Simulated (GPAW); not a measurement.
# 1T-PbI2 monolayer in an electric field, part 2 of 2

Aim: the dipole that a field along the normal induces in 1T-PbI2 monolayer.

GPAW 26.7.0; GPAW, PAW setups; layer in a repeated cell with vacuum, relaxation of atoms and in-plane cell (the session's first sound run).

So far. Step 5 (In a field): The dipole is now -0.0581 e Å, against -1.9e-4 in the run without a field. Step 8 (Field on): The dipole is now 0.0581 e Å, against -1.9e-4 in the run without a field.

### 9. Field on

Contents of run.py:

```python
import json
import numpy as np
from ase import Atoms
from gpaw import GPAW, PW
from gpaw.external import ConstantElectricField

slab = Atoms(
    ['I', 'Pb', 'I'],
    positions=[
        [2.33320, 1.34708, 7.00000],
        [0.00000, -0.00000, 8.85939],
        [-0.00000, 2.69414, 10.71878]],
    cell=[[4.66639, -0.0, 0.0], [-2.3332, 4.04122, 0.0], [0.0, 0.0, 17.7188]],
    pbc=[True, True, False])

slab.calc = GPAW(mode=PW(400), xc='PBE', kpts={'size': (9, 9, 1), 'gamma': True},
                 occupations={'name': 'fermi-dirac', 'width': 0.05}, nbands='200%',
                 convergence={'density': 1e-05}, maxiter=200,
                 poissonsolver={'dipolelayer': 'xy'},
                 external=ConstantElectricField(0.2, [0, 0, 1]),
                 symmetry={'tolerance': 1e-3}, txt='slab.txt')
result = {}
energy = slab.get_potential_energy()
fermi = slab.calc.get_fermi_level()
v = slab.calc.get_electrostatic_potential().mean((0, 1)) - fermi
n = slab.calc.get_pseudo_density().mean((0, 1))
L = slab.cell[2, 2]
z = np.arange(len(v)) * L / len(v)
low, high = slab.positions[:, 2].min(), slab.positions[:, 2].max()
below, above = np.interp([low - 4.8, high + 4.8], z, v)
slopes = [np.interp(x, z, np.gradient(v, z)) for x in (low - 4.8, high + 4.8)]
eps = np.array([[slab.calc.get_eigenvalues(k, s) for k in range(len(slab.calc.get_ibz_k_points()))]
                for s in range(slab.calc.get_number_of_spins())]) - fermi
top, bottom = eps[eps < 0].max(), eps[eps > 0].min()
dipole = slab.get_dipole_moment()[2]
print(f'energy {energy:.4f} eV, Fermi level {fermi:.4f} eV, dipole {dipole:.5f} e A')
print(f'potential 4.8 A off the faces, from the Fermi level: lower {below:.4f} eV, upper {above:.4f} eV')
print(f'slope of the potential there: lower {slopes[0]:.5f}, upper {slopes[1]:.5f} eV/A')
print(f'nearest levels on the mesh: {top:.4f} and {bottom:.4f} eV')
print('magnetic moment', round(slab.get_magnetic_moment(), 3))
result.update(energy=energy, fermi=fermi, dipole=dipole, below=below, above=above, slopes=slopes, edges=[top, bottom],
              z=z.tolist(), v=v.tolist(), n=n.tolist(), positions=slab.positions.tolist(),
              forces=slab.get_forces(apply_constraint=False).tolist(), moments=slab.get_magnetic_moments().tolist())
json.dump(result, open('result.json', 'w'))
```

Command:

```
$ OMP_NUM_THREADS=1 OPENBLAS_NUM_THREADS=1 python run.py
```

Wall time 2.2 min (1 thread of Arm Neoverse V1, shared host); peak memory 0.37 GiB.

Table of electrostatic potential energy of an electron (without an applied field's), less the Fermi level, planar mean by z:

| z (Å) | electrostatic potential energy of an electron (without an applied field's), less the Fermi level, planar mean (eV) |
| --- | --- |
| 0.0 | 5.00 |
| 0.5 | 5.56 |
| 1.0 | 5.56 |
| 1.5 | 5.56 |
| 2.0 | 5.56 |
| 2.5 | 5.56 |
| 3.0 | 5.56 |
| 3.5 | 5.56 |
| 4.0 | 5.55 |
| 4.5 | 5.53 |
| 5.0 | 5.43 |
| 5.5 | 5.02 |
| 6.0 | 3.28 |
| 6.5 | -2.85 |
| 7.0 | -10.3 |
| 7.5 | -4.35 |
| 8.0 | -1.32 |
| 8.5 | -7.16 |
| 9.0 | -10.3 |
| 9.5 | -3.15 |
| 10.0 | -2.30 |
| 10.5 | -9.40 |
| 11.0 | -7.90 |
| 11.5 | 0.485 |
| 12.0 | 3.51 |
| 12.5 | 4.24 |
| 13.0 | 4.40 |
| 13.5 | 4.44 |
| 14.0 | 4.44 |
| 14.5 | 4.45 |
| 15.0 | 4.45 |
| 15.5 | 4.45 |
| 16.0 | 4.45 |
| 16.5 | 4.45 |
| 17.0 | 4.45 |
| 17.5 | 4.66 |

The dipole is now 0.116 e Å, against -1.9e-4 in the run without a field.

### 10. In a field

Edit run.py of step 9 so:

```diff
@@ -19,3 +19,3 @@
                  poissonsolver={'dipolelayer': 'xy'},
-                 external=ConstantElectricField(0.2, [0, 0, 1]),
+                 external=ConstantElectricField(0.3, [0, 0, 1]),
                  symmetry={'tolerance': 1e-3}, txt='slab.txt')
```

It took 2.2 min on 1 thread; peak memory 0.37 GiB.

The dipole is now 0.174 e Å, against -1.9e-4 in the run without a field.

### 11. The series

The members are put on one axis.

This step: induced dipole against applied field (GPAW 26.7.0).

The dipole along the normal by field:

```csv
field (V/Å),dipole along the normal (e·Å)
-0.200,-0.116
-0.100,-0.0581
-0.050,-0.0290
0.000,-1.9e-4
0.050,0.0290
0.100,0.0581
0.200,0.116
0.300,0.174
```

### 12. A changed run

One more run, with changed settings.

This step: GPAW, PAW setups; slab in vacuum (GPAW 26.7.0).

Edit run.py of step 10 so:

```diff
@@ -4,3 +4,2 @@
 from gpaw import GPAW, PW
-from gpaw.external import ConstantElectricField
 
@@ -15,7 +14,6 @@
 
-slab.calc = GPAW(mode=PW(400), xc='PBE', kpts={'size': (9, 9, 1), 'gamma': True},
+slab.calc = GPAW(mode=PW(400), xc='PBE', kpts={'size': (1, 1, 1), 'gamma': True},
                  occupations={'name': 'fermi-dirac', 'width': 0.05}, nbands='200%',
-                 convergence={'density': 1e-05}, maxiter=200,
+                 convergence={'density': 1e-05}, maxiter=100,
                  poissonsolver={'dipolelayer': 'xy'},
-                 external=ConstantElectricField(0.3, [0, 0, 1]),
                  symmetry={'tolerance': 1e-3}, txt='slab.txt')
```

Wall time 4.7 s (1 thread); peak memory 0.19 GiB.

The run finished. A setting was moved off its sound value on purpose, so it serves as a test and not as the result.

The fault put into the input: one k-point (kpts = [1, 1]).

Side by side:

```csv
quantity,this run,sound run,difference
upper work function (eV),5.6291,4.9219,0.707
lower work function (eV),5.6264,4.9192,0.707
upper ionisation energy (eV),6.8782,6.4578,0.420
```

The two runs differ clearly in the lower work function: 5.63 eV against 4.92 eV.

### 13. Summary of results

| Quantity | Value |
| --- | --- |
| work function, both faces (Fermi level placed in the gap by the smearing) | 4.92 eV |
| ionisation energy from the upper face (highest filled level on the mesh) | 6.46 eV |
| electron affinity from the upper face (lowest empty Kohn-Sham level on the mesh) | 3.96 eV |
| dipole along the normal | -1.9e-4 e Å |
| induced dipole per field | 0.581 e Å per V/Å |
| out-of-plane polarisability per area, α/(ε0 A) | 5.57 Å |

What this shows: The field induces 0.581 e Å per V/Å, a polarisable thickness α/(ε0 A) of 5.57 Å beside 3.72 Å between the outermost nuclei. A perfect conductor would give the distance between its two image planes; a dielectric of thickness t gives t(1 - 1/ε). The levels nearest the Fermi level on the mesh lie 2.50 eV apart, so the slab is gapped there: the smearing puts the Fermi level inside the gap, and from either face the ionisation energy is the work function plus 1.5 eV. Both are Kohn-Sham levels on the mesh, and semilocal gaps are too small, so the affinity tends to come out too large and the ionisation energy too small. The induced dipole is linear in the field over this range. With elements this heavy, spin-orbit coupling can move band edges by tenths of an eV. The layer's cell and atoms come from the relaxation; spin-orbit coupling and temperature are left out.

[Logs are printed without paths, hosts, clocks, repeated set-up lines and the standing remarks that a program may print on its own settings, such as how far it seeks lower states.]

[Hosts, paths, dates, database ids (printed as entryN), source tags and the programs' standing remarks are cut or masked in the printed files.]
